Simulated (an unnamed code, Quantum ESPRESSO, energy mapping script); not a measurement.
## CrTe in the zinc-blende structure: exchange couplings from total energies

Wanted: the magnetic order of CrTe in the zinc-blende structure, its couplings and an estimate of its ordering temperature, by PBE+U (3.85 eV), QE, GBRV.

Main program and level: Quantum ESPRESSO 7.5; PBE with U = 3.85 eV on Cr d, ortho-atomic projectors; plane waves, U on orthogonalised atomic orbitals unless named otherwise, collinear spin, no spin–orbit coupling.

This is a report of a sequence of runs, with most program output left out.

### 1. Starting point

Symmetry: F-43m, No. 216, cubic system. Conventional cell: a = 6.268 Å, b = 6.268 Å, c = 6.268 Å, α = 90.00°, β = 90.00°, γ = 90.00°. Cr has 4 Te at 2.71 Å nearest. Nearest to Te lie 4 Cr at 2.71 Å. zincblende prototype, lattice guessed from radii. Farther neighbours and most contacts between anions are not listed.

This cell was built for the study (zincblende prototype, lattice guessed from radii), not taken from an experiment; the compound need not form in this structure.

The cell was relaxed beforehand in the unnamed code under PBEsol with U = 3.68 eV on Cr d, ortho-atomic projectors, from parallel moments.

A Hubbard U penalises fractional filling of the shell. It raises the cost of virtual hops to the neighbours, so couplings that rest on such hops usually weaken. These runs use Quantum ESPRESSO.

### 2. Run 1 (parallel; cell A, 4 atoms)

Each cell gets its own parallel run on the same mesh, so that most of the mesh error cancels in the differences.

The potential files are GBRV's for PBE; pw.x takes the functional from them.

Input file pw.in:

```
&control
  calculation = 'scf'
  prefix = 'pw'
  outdir = './tmp/'
  pseudo_dir = './pseudo/'
  verbosity = 'low'
/
&system
  ibrav = 0
  nat = 4
  ntyp = 2
  ecutwfc = 45
  ecutrho = 360
  nbnd = 35
  occupations = 'smearing'
  smearing = 'fd'
  degauss = 0.00367493
  nspin = 2
  starting_magnetization(1) = 0.2143
/
&electrons
  conv_thr = 1.0e-08
  electron_maxstep = 4
  mixing_beta = 0.3
  mixing_mode = 'plain'
/
ATOMIC_SPECIES
  Cr 51.9961 Cr.upf
  Te 127.6000 Te.upf
CELL_PARAMETERS angstrom
  0.00000000 -3.13401183 -3.13401183
  -3.13401183 0.00000000 -3.13401183
  3.13401183 3.13401183 -6.26802366
ATOMIC_POSITIONS crystal
  Cr 0.50000000 0.50000000 0.50000000
  Cr 0.00000000 0.00000000 0.00000000
  Te 0.12500000 0.12500000 0.62500000
  Te 0.62500000 0.62500000 0.12500000
K_POINTS automatic
  8 8 8 0 0 0
HUBBARD {ortho-atomic}
U Cr-3d 3.85
```

Started as:

```
OMP_NUM_THREADS=1 mpirun -n 8 pw.x -nk 8 -in pw.in > pw.out
```

Wall time 19 s (8 MPI ranks of Arm Neoverse V2, shared host); peak memory 1.6 GiB.

The run stopped without converging, so none of its numbers is a property of the system.

The fault put into the input: too few SCF iterations.

### 3. Parallel start in cell B (4 atoms)

The parallel order again, as the reference for this cell.

Changes to pw.in since step 2:

```diff
@@ -31,4 +31,4 @@
   0.00000000 -3.13401183 -3.13401183
-  -3.13401183 0.00000000 -3.13401183
-  3.13401183 3.13401183 -6.26802366
+  0.00000000 3.13401183 -3.13401183
+  6.26802366 0.00000000 0.00000000
 ATOMIC_POSITIONS crystal
@@ -36,6 +36,6 @@
   Cr 0.00000000 0.00000000 0.00000000
-  Te 0.12500000 0.12500000 0.62500000
-  Te 0.62500000 0.62500000 0.12500000
+  Te 0.00000000 0.50000000 0.75000000
+  Te 0.50000000 0.00000000 0.25000000
 K_POINTS automatic
-  8 8 8 0 0 0
+  7 7 5 0 0 0
 HUBBARD {ortho-atomic}
```

Run time: 10 s. Hardware: 8 MPI ranks; peak memory 1.3 GiB.

The run stopped without converging, so none of its numbers is a property of the system.

The fault put into the input: too few SCF iterations.

### 4. Order 3: parallel, cell C of 6 atoms

A new cell needs its own zero of energy.

Input file pw.in:

```
&control
  calculation = 'scf'
  prefix = 'pw'
  outdir = './tmp/'
  pseudo_dir = './pseudo/'
  verbosity = 'low'
/
&system
  ibrav = 0
  nat = 6
  ntyp = 2
  ecutwfc = 45
  ecutrho = 360
  nbnd = 50
  occupations = 'smearing'
  smearing = 'fd'
  degauss = 0.00367493
  nspin = 2
  starting_magnetization(1) = 0.2143
/
&electrons
  conv_thr = 1.5e-08
  electron_maxstep = 4
  mixing_beta = 0.3
  mixing_mode = 'plain'
/
ATOMIC_SPECIES
  Cr 51.9961 Cr.upf
  Te 127.6000 Te.upf
CELL_PARAMETERS angstrom
  0.00000000 3.13401183 3.13401183
  -3.13401183 0.00000000 -3.13401183
  -6.26802366 -6.26802366 6.26802366
ATOMIC_POSITIONS crystal
  Cr 0.00000000 0.00000000 0.00000000
  Cr 0.33333333 0.66666667 0.66666667
  Cr 0.66666667 0.33333333 0.33333333
  Te 0.33333333 0.66666667 0.91666667
  Te 0.66666667 0.33333333 0.58333333
  Te 0.00000000 0.00000000 0.25000000
K_POINTS automatic
  8 8 3 0 0 0
HUBBARD {ortho-atomic}
U Cr-3d 3.85
```

Wall time 21 s (8 MPI ranks); peak memory 1.6 GiB.

The fault put into the input: too few SCF iterations.

### 5. The fit

Each energy difference is a sum of couplings weighted by the pairs that the order reverses. A few near shells are fitted to the differences by least squares. Energies are those extrapolated to zero occupation width, not the free energies F.

No pair of orders in one cell converged with its signs kept, so no coupling can be fitted.

### 6. Results

* couplings: not obtained

The runs did not converge or finish, so there are no energies to compare. The fault in the inputs: too few SCF iterations.

[Logs and program files are shortened in this print: banners, set-up blocks, solver, clock and traceback lines can be left out without a mark of their own.]

[Logs are printed without paths, hosts, clocks, repeated set-up lines and the standing remarks that a program may print on its own settings, such as how far it seeks lower states.]

[Hosts, paths, dates, database ids (printed as entryN), source tags and the programs' standing remarks are cut or masked in the printed files.]

[Where a cell is said to come from a database of computed structures, the database is the Materials Project.]
